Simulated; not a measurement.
# Al(111) + 1 ML N (hollow) / vacuum / Al(111): current against voltage

Wanted: I(V), the biased transmission and the potential profile of Al(111) + 1 ML N (hollow) / vacuum / Al(111).

Calculated with an electronic-structure code; plane-wave DFT, PBE, PAW files; relaxation of a short slab with its outermost layers held, in the first sound run; inputs show where later runs differ.

### 1. The structure

The cell holds 9 atoms: 8 Al and 1 N. Cell: a = 2.862 Å, b = 2.862 Å, c = 34.946 Å, α = 90.0°, β = 90.0°, γ = 120.0°. It derives from Al. Vacuum lies along c.

### 2. Relaxation of a short slab

The distances at the junction aren't known in advance. A short slab of four layers a side finds them cheaply; its lowest layers are held, and so are the top ones, which fixes the distance between the electrodes.

The input, input.yaml:

```yaml
crystal:
  lattice:
    - [2.862347037, 0.0, 0.0]
    - [-1.4311735185, 2.4788652485, 0.0]
    - [0.0, 0.0, 34.9461340262]
  atoms:
    - { symbol: Al, position: [0.0, 0.0, 0.1716928114] }
    - { symbol: Al, position: [0.3333333333, 0.6666666667, 0.2385699249] }
    - { symbol: Al, position: [0.6666666667, 0.3333333333, 0.3054470383] }
    - { symbol: Al, position: [0.0, 0.0, 0.3723241517] }
    - { symbol: "N", position: [0.6666666667, 0.3333333333, 0.413059834] }
    - { symbol: Al, position: [0.0, 0.0, 0.5418294426] }
    - { symbol: Al, position: [0.3333333333, 0.6666666667, 0.608706556] }
    - { symbol: Al, position: [0.6666666667, 0.3333333333, 0.6755836694] }
    - { symbol: Al, position: [0.0, 0.0, 0.7424607828] }
kpoints:
  mp_grid: { grid: [10, 10, 1] }
hamiltonian:
  xc: pbe
scf:
  occupations: { method: fermi_dirac, width: 0.1 }
relax:
  f_tol: 0.03
  max_steps: 80
  constraints: [{ sites: [0, 1, 8, 7] }]
output:
  write_potential: true
  write_density: true
  volumetric_format: npy
```

Started as:

```
$ dft run input.yaml --threads 8 --pin off --max-ram 14336MiB --backend cpu --events-out ev --progress --plain --runs-dir out
```

Numbers of over 12 decimals in the logs are rounded to 6 here.

The log of the run:

```text
Engine: dft, x86_64-unknown-linux-gnu
Pseudopotentials: kind: paw
Pseudopotential: Al, paw, valence charge 3, recommended cutoff 420 eV (normal), Al.paw
Pseudopotential: N, paw, valence charge 5, recommended cutoff 420 eV (normal), N.paw
Functional definition: PBE
  parameter kappa = 0.804
  parameter beta = 0.066725
  exchange = pbe_x(kappa = kappa, mu = beta*pi^2/3)
  correlation = pbe_c(beta = beta)
Crystal: 9 atoms, lattice volume = 247.956 Å³
Basis set: ecut = 420 eV, 4869 PW (Γ), exchange–correlation on 40×40×480 points (8 copies of the dense FFT grid, shifted against one another)
Bands: 24, of which v1, the nominal top of the filled ones, is band 15 counted from 1 (14 counted from 0)
Symmetry: 6 space group operations
Space group: P3m1 (ITA 156), of the structure as read, at distance tolerance 6.3e-5 Å
k-points: 14 of 100 (time reversal used)
Non-local potential: Al, projectors of the file, l = 0: 2, l = 1: 2, l = 2: 1
Non-local potential: N, projectors of the file, l = 0: 2, l = 1: 2, l = 2: 1
PAW form: soft (Blöchl's): semilocal exchange-correlation on the pseudo side does not see the compensation charge
PAW one-centre angular grid: Al, 110 points (default); XC on 64 Gauss nodes
PAW one-centre angular grid: N, 110 points (default); XC on 64 Gauss nodes
Initial density: superposition of atomic densities (neutral atoms: chi_scale 0, normalization atom), corrected by the library's trained network
Initial wavefunctions: pseudopotential atomic-orbital guess
Functional: x = pbe(κ = 0.804, μ = 0.219515), c = pbe(β = 0.066725)
SCF iter   1: F=—  HF=-4685.001526 eV  |F-HF|=—  |Δ(HF+E_count)|=         —  Δρ=4.90e-2  dr2=4.04e2  ethr=1.77e-3  ⟨swp⟩=10.7  Hψ=2466  notcnv=0  defer=2
preconditioner: auto → LDOS  [metal: Δε(μ)=0.009 eV  Ē_g=7.337 eV  σ=0.100 eV  W_gap=0.02  n_scr=20 (ndim 8)  ℏωp=12.7 eV  f_vac=0.315  D(μ)=3.37/eV (n_scr^D=16)  β→1.0]
SCF iter   2: F=—  HF=-4685.696478 eV  |F-HF|=—  |Δ(HF+E_count)|=   6.95e-1  Δρ=8.35e-2  dr2=2.42e2  ethr=1.77e-3  ⟨swp⟩=4.6  Hψ=957  notcnv=0  defer=14
SCF iter   3: F=—  HF=-4681.874695 eV  |F-HF|=—  |Δ(HF+E_count)|=    3.82e0  Δρ=4.77e-2  dr2=6.84e1  ethr=1.77e-3  ⟨swp⟩=3.0  Hψ=747  notcnv=0  defer=11
SCF iter   4: F=—  HF=-4680.930390 eV  |F-HF|=—  |Δ(HF+E_count)|=   9.44e-1  Δρ=2.87e-2  dr2=1.37e1  ethr=1.77e-3  ⟨swp⟩=3.2  Hψ=849  notcnv=0  defer=11
SCF iter   5: F=—  HF=-4680.700333 eV  |F-HF|=—  |Δ(HF+E_count)|=   2.30e-1  Δρ=1.11e-2  dr2=2.90e0  ethr=1.77e-3  ⟨swp⟩=2.0  Hψ=515  notcnv=0  defer=12
SCF iter   6: F=—  HF=-4680.652799 eV  |F-HF|=—  |Δ(HF+E_count)|=   4.75e-2  Δρ=9.73e-4  dr2=1.11e-2  ethr=1.77e-3  ⟨swp⟩=1.3  Hψ=339  notcnv=0  defer=12
SCF iter   7: F=—  HF=-4680.653081 eV  |F-HF|=—  |Δ(HF+E_count)|=   2.81e-4  Δρ=5.36e-4  dr2=1.24e-3  ethr=3.82e-5  ⟨swp⟩=2.2  Hψ=583  notcnv=0  defer=12
SCF iter   8: F=—  HF=-4680.653041 eV  |F-HF|=—  |Δ(HF+E_count)|=   3.99e-5  Δρ=1.87e-4  dr2=1.09e-3  ethr=4.27e-6  ⟨swp⟩=2.2  Hψ=519  notcnv=0  defer=12
SCF iter   9: F=—  HF=-4680.653027 eV  |F-HF|=—  |Δ(HF+E_count)|=   1.36e-5  Δρ=5.09e-5  dr2=7.79e-5  ethr=3.78e-6  ⟨swp⟩=1.0  Hψ=324  notcnv=0  defer=12
SCF iter  10: F=-4680.653028 eV  HF=-4680.653028 eV  |F-HF|=2.79e-8  |Δ(HF+E_count)|=   2.35e-7  Δρ=6.80e-6  dr2=2.06e-7  ethr=7.76e-8  ⟨swp⟩=12.0  Hψ=2688  notcnv=0
SCF 1 converged in 10 iterations: F = -4680.653028 eV  dr2 = 2.06e-7
  greatest PAW one-centre occupation: 0.838 electrons in one spin orbital (limit 2), on the N atom at site 4 (counted from 0), in its partial waves of l = 0
relax step   1: F+E_penalty+E_count = -4680.65302761 eV  Δ(F+E_penalty+E_count) = +0.000e0 eV  max|allowed force component| = 3.798e0 eV/Å  Δτ_max = 0.0000 Å  (10 SCF iters, dr2 threshold 2.25e-5 eV, accepted)
Initial density: handed on by an earlier stage of this run
Initial wavefunctions: those handed on with the density
SCF iter   1: F=—  HF=-4682.308484 eV  |F-HF|=—  |Δ(HF+E_count)|=         —  Δρ=3.37e-2  dr2=1.77e1  ethr=3.10e-3  ⟨swp⟩=5.5  Hψ=1257  notcnv=0  defer=8
preconditioner: auto → LDOS  [metal: Δε(μ)=0.116 eV  Ē_g=7.306 eV  σ=0.100 eV  W_gap=0.28  n_scr=20 (ndim 8)  ℏωp=12.7 eV  f_vac=0.310  D(μ)=3.15/eV (n_scr^D=16)  β→1.0]
SCF iter   2: F=—  HF=-4683.717834 eV  |F-HF|=—  |Δ(HF+E_count)|=    1.41e0  Δρ=6.37e-2  dr2=1.14e2  ethr=3.10e-3  ⟨swp⟩=3.1  Hψ=850  notcnv=0  defer=14  recentre
SCF iter   3: F=—  HF=-4681.740204 eV  |F-HF|=—  |Δ(HF+E_count)|=    1.98e0  Δρ=9.48e-3  dr2=2.48e0  ethr=3.10e-3  ⟨swp⟩=2.4  Hψ=776  notcnv=0  defer=11
SCF iter   4: F=—  HF=-4681.689143 eV  |F-HF|=—  |Δ(HF+E_count)|=   5.11e-2  Δρ=1.42e-3  dr2=2.44e-2  ethr=3.10e-3  ⟨swp⟩=1.0  Hψ=440  notcnv=0  defer=11
SCF iter   5: F=—  HF=-4681.689766 eV  |F-HF|=—  |Δ(HF+E_count)|=   6.24e-4  Δρ=8.49e-4  dr2=2.27e-2  ethr=8.43e-5  ⟨swp⟩=1.4  Hψ=346  notcnv=0  defer=13
SCF iter   6: F=—  HF=-4681.689336 eV  |F-HF|=—  |Δ(HF+E_count)|=   4.30e-4  Δρ=1.77e-4  dr2=1.59e-3  ethr=7.84e-5  ⟨swp⟩=1.2  Hψ=336  notcnv=0  defer=13
SCF iter   7: F=-4681.689279 eV  HF=-4681.689308 eV  |F-HF|=2.94e-5  |Δ(HF+E_count)|=   2.80e-5  Δρ=2.90e-5  dr2=3.10e-5  ethr=3.45e-7  ⟨swp⟩=12.1  Hψ=3021  notcnv=0
SCF 2 converged in 7 iterations: F = -4681.689279 eV  dr2 = 3.10e-5
  greatest PAW one-centre occupation: 0.829 electrons in one spin orbital (limit 2), on the N atom at site 4 (counted from 0), in its partial waves of l = 0
relax step   2: F+E_penalty+E_count = -4681.68927860 eV  Δ(F+E_penalty+E_count) = -1.036e0 eV  max|allowed force component| = 3.879e0 eV/Å  Δτ_max = 0.1916 Å  (7 SCF iters, dr2 threshold 1.00e-4 eV, accepted)
SCF iter   1: F=—  HF=-4683.748017 eV  |F-HF|=—  |Δ(HF+E_count)|=         —  Δρ=2.92e-2  dr2=6.41e0  ethr=3.10e-3  ⟨swp⟩=5.1  Hψ=1427  notcnv=0  defer=2
preconditioner: auto → LDOS  [metal: Δε(μ)=0.074 eV  Ē_g=7.290 eV  σ=0.100 eV  W_gap=0.18  n_scr=20 (ndim 8)  ℏωp=12.5 eV  f_vac=0.318  D(μ)=2.90/eV (n_scr^D=16)  β→1.0]
SCF iter   2: F=—  HF=-4683.943030 eV  |F-HF|=—  |Δ(HF+E_count)|=   1.95e-1  Δρ=5.33e-2  dr2=5.82e1  ethr=3.10e-3  ⟨swp⟩=3.3  Hψ=921  notcnv=0  defer=13  recentre
SCF iter   3: F=—  HF=-4683.232901 eV  |F-HF|=—  |Δ(HF+E_count)|=   7.10e-1  Δρ=1.52e-2  dr2=3.42e0  ethr=3.10e-3  ⟨swp⟩=2.4  Hψ=769  notcnv=0  defer=9
SCF iter   4: F=—  HF=-4683.012420 eV  |F-HF|=—  |Δ(HF+E_count)|=   2.20e-1  Δρ=6.76e-3  dr2=1.21e0  ethr=3.10e-3  ⟨swp⟩=1.9  Hψ=479  notcnv=0  defer=9
SCF iter   5: F=—  HF=-4682.975238 eV  |F-HF|=—  |Δ(HF+E_count)|=   3.72e-2  Δρ=1.97e-3  dr2=1.82e-1  ethr=3.10e-3  ⟨swp⟩=1.0  Hψ=388  notcnv=0  defer=10
SCF iter   6: F=—  HF=-4682.971543 eV  |F-HF|=—  |Δ(HF+E_count)|=   3.70e-3  Δρ=3.64e-4  dr2=7.04e-3  ethr=6.28e-4  ⟨swp⟩=1.3  Hψ=397  notcnv=0  defer=13
SCF iter   7: F=—  HF=-4682.971432 eV  |F-HF|=—  |Δ(HF+E_count)|=   1.11e-4  Δρ=1.24e-4  dr2=3.07e-4  ethr=2.43e-5  ⟨swp⟩=1.4  Hψ=329  notcnv=0  defer=13
SCF iter   8: F=-4682.971373 eV  HF=-4682.971428 eV  |F-HF|=5.52e-5  |Δ(HF+E_count)|=   3.71e-6  Δρ=3.85e-5  dr2=5.72e-5  ethr=3.45e-7  ⟨swp⟩=11.4  Hψ=3027  notcnv=0
SCF 3 converged in 8 iterations: F = -4682.971373 eV  dr2 = 5.72e-5
  greatest PAW one-centre occupation: 0.821 electrons in one spin orbital (limit 2), on the N atom at site 4 (counted from 0), in its partial waves of l = 0
relax step   3: F+E_penalty+E_count = -4682.97137268 eV  Δ(F+E_penalty+E_count) = -1.282e0 eV  max|allowed force component| = 2.691e0 eV/Å  Δτ_max = 0.1950 Å  (8 SCF iters, dr2 threshold 1.00e-4 eV, accepted)
[...]
relax step   4: F+E_penalty+E_count = -4683.51892533 eV  Δ(F+E_penalty+E_count) = -5.476e-1 eV  max|allowed force component| = 4.455e-1 eV/Å  Δτ_max = 0.1925 Å  (5 SCF iters, dr2 threshold 1.00e-4 eV, accepted)
[...]
relax step   5: F+E_penalty+E_count = -4683.53939059 eV  Δ(F+E_penalty+E_count) = -2.047e-2 eV  max|allowed force component| = 1.796e-1 eV/Å  Δτ_max = 0.1945 Å  (6 SCF iters, dr2 threshold 1.24e-5 eV, accepted)
[...]
relax step   6: F+E_penalty+E_count = -4683.54305042 eV  Δ(F+E_penalty+E_count) = -3.660e-3 eV  max|allowed force component| = 3.984e-2 eV/Å  Δτ_max = 0.0253 Å  (5 SCF iters, dr2 threshold 2.02e-6 eV, accepted)
SCF iter   1: F=—  HF=-4683.544844 eV  |F-HF|=—  |Δ(HF+E_count)|=         —  Δρ=1.24e-3  dr2=8.80e-3  ethr=3.96e-4  ⟨swp⟩=2.0  Hψ=866  notcnv=0  defer=12
preconditioner: auto → LDOS  [metal: Δε(μ)=0.085 eV  Ē_g=7.451 eV  σ=0.100 eV  W_gap=0.21  n_scr=20 (ndim 8)  ℏωp=12.6 eV  f_vac=0.327  D(μ)=3.46/eV (n_scr^D=16)  β→1.0]
SCF iter   2: F=—  HF=-4683.544668 eV  |F-HF|=—  |Δ(HF+E_count)|=   1.77e-4  Δρ=9.90e-4  dr2=6.30e-3  ethr=3.03e-5  ⟨swp⟩=2.0  Hψ=674  notcnv=0  defer=12
SCF iter   3: F=—  HF=-4683.543335 eV  |F-HF|=—  |Δ(HF+E_count)|=   1.33e-3  Δρ=9.74e-5  dr2=3.58e-5  ethr=2.17e-5  ⟨swp⟩=2.0  Hψ=477  notcnv=0  defer=12
SCF iter   4: F=—  HF=-4683.543325 eV  |F-HF|=—  |Δ(HF+E_count)|=   1.05e-5  Δρ=2.07e-5  dr2=1.31e-6  ethr=1.23e-7  ⟨swp⟩=2.7  Hψ=571  notcnv=0  defer=12
SCF iter   5: F=-4683.543326 eV  HF=-4683.543325 eV  |F-HF|=2.07e-8  |Δ(HF+E_count)|=   5.65e-7  Δρ=5.02e-6  dr2=8.14e-8  ethr=3.45e-10  ⟨swp⟩=11.0  Hψ=2509  notcnv=0
SCF 7 converged in 5 iterations: F = -4683.543326 eV  dr2 = 8.14e-8
relax step   7: F+E_penalty+E_count = -4683.54332552 eV  Δ(F+E_penalty+E_count) = -2.751e-4 eV  max|allowed force component| = 8.538e-3 eV/Å  Δτ_max = 0.0197 Å  (5 SCF iters, accepted)
NSCF: frozen V_eff on 14 k-points
the band table was solved once a step of the walk had ended and its energy, with any forces and stress, was formed, with the checks that follow a solve (2805 applications of the Hamiltonian). They found nothing against the state; the energy, forces and stress were not computed again (output.eigenvalues in the input reference)
WARN: The output density's exchange-correlation potential varies sharply where the density is thin. Do not read a vacuum level from v_tot or v_xc, or from such a field of the output density. On a cell that repeats whose density bears no net charge and no dipole along the vacuum's axis use v_es (v_loc + v_h of the components); under efield.dipole_correction with no amplitude use v_es + v_field, which holds any externa [...]
SCF converged after 5 iterations
Free energy (F): -4683.543326 eV
Harris-Foulkes:  -4683.543325 eV  (|F-HF|=2.07e-8)
Internal energy: -4683.433843 eV  (E = F + TS)
E sigma→0 (E₀):  -4683.488584 eV
Entropy (-TS):   -0.109483 eV (-12.165 meV/atom)
Fermi energy:    2.637753 eV
--- Per-component energies (eV) ---
  E_band       = -63.887704
  E_kinetic    = 317.235143
  E_local      = -9183.650406  (includes V_loc(G=0)·N_el)
  E_nonlocal   = 131.707468
  E_hartree    = 4513.695746
  E_xc         = -377.013828
  E_vxc        = -306.426423  (∫ρ·V_xc dr)
  E_paw        = -3867.684432  (= ΣΔE_a)
  E_vpaw       = -50.137544  (= ΣTr[D̂ρ^β])
  E_aug_tail   = 0.000084  (compensation charges beyond the density's cutoff)
  E_ewald      = 3782.276383
  E_smearing   = -0.109483  (= −TS)
  E_closure    = 0.000000  (closes the sum)
  Σ components = -4683.543326   (vs F -4683.543326, Δ=0.00e0)
--- Forces (eV/Å), atoms counted from 1 ---
  atom   1  Al     0.00000000    -0.00000000    -0.02476345
  atom   2  Al     0.00000000    -0.00000000     0.03469275
  atom   3  Al     0.00000000     0.00000000    -0.00335287
  atom   4  Al    -0.00000000     0.00000000     0.00853786
  atom   5  N      0.00000000    -0.00000000    -0.00512350
  atom   6  Al    -0.00000000    -0.00000000     0.00018770
  atom   7  Al     0.00000000    -0.00000000    -0.00057595
  atom   8  Al    -0.00000000     0.00000000    -0.11935258
  atom   9  Al     0.00000000     0.00000000     0.10957647
  max |Σ_I F_I| component: 1.74e-4 eV/Å
--- Band table (eV; the first three rows and the last of 14) ---
  k-point 0: bands = [... 11 lower, 0.9152, 0.9152, 2.0025, 3.1168, 4.6887, 5.7167, 6.3818, 6.7962, ... 5 higher]
  k-point 1: bands = [... 11 lower, 0.5227, 0.8276, 2.2271, 3.3570, 4.9085, 5.9654, 6.6074, 7.0408, ... 5 higher]
  k-point 2: bands = [... 11 lower, 0.6097, 0.9741, 2.8860, 3.9712, 5.4817, 6.4852, 6.6904, 7.0218, ... 5 higher]
  k-point 13: bands = [... 11 lower, 0.6574, 0.7141, 1.3314, 1.5237, 1.8637, 2.1145, 2.5712, 3.2670, ... 5 higher]
--- Relaxed structure (7 steps of the walk, 7 accepted, 0 SCFs on fresh bases) ---
  F+E_penalty+E_count = -4683.54332552 eV   max|allowed force component| = 8.538e-3 eV/Å
  atoms:
    - { symbol: Al, position: [-2.878355989807818e-17, -1.6447748512725933e-17, 0.1716928114] }
    - { symbol: Al, position: [0.333333, 0.666667, 0.238570] }
    - { symbol: Al, position: [0.666667, 0.333333, 0.306330] }
    - { symbol: Al, position: [-1.3460276819608905e-17, -1.2069667633163278e-17, 0.380716] }
    - { symbol: N, position: [0.666667, 0.333333, 0.390558] }
    - { symbol: Al, position: [-3.269659664474177e-17, -1.7565759011772685e-17, 0.539686] }
    - { symbol: Al, position: [0.333333, 0.666667, 0.607966] }
    - { symbol: Al, position: [0.666667, 0.333333, 0.6755836694] }
    - { symbol: Al, position: [-2.878355989807818e-17, -1.6447748512725933e-17, 0.7424607828] }
```

It took 6.9 s on 8 threads of Intel Xeon Platinum 8488C (Sapphire Rapids), shared host; peak memory 0.69 GiB.

This run has no spin polarisation although its electron count is odd.

Step by step:

```csv
step,energy less that of the first step (eV),largest force component (eV/Å)
1,0.0000,3.7985
2,-1.0363,3.8787
3,-2.3183,2.6907
4,-2.8659,0.4455
5,-2.8864,0.1796
6,-2.8900,0.0398
7,-2.8903,0.0085
```

The run keeps the 6 symmetry operations that it works with, so distortions that break them were not tested.

The atoms that moved most (Å):

```csv
atom,dx,dy,dz,length
N5,0.000,0.000,-0.786,0.786
Al4,0.000,0.000,0.293,0.293
Al6,0.000,0.000,-0.075,0.075
Al3,0.000,0.000,0.031,0.031
Al7,0.000,0.000,-0.026,0.026
```

Numbers from this step:

- free energy: -4683.5433 eV
- energy at zero smearing: -4683.4886 eV
- Fermi energy: 2.638 eV

The largest force component on a free atom ends at 0.0085 eV/Å, under the tolerance of 0.03, after 7 steps.

(Continued in part 2 of 2.)

[Logs are printed without paths, hosts, clocks, repeated set-up lines and the standing remarks that a program may print on its own settings, such as how far it seeks lower states.]

[Hosts, paths, dates, database ids (printed as entryN), source tags and the programs' standing remarks are cut or masked in the printed files.]
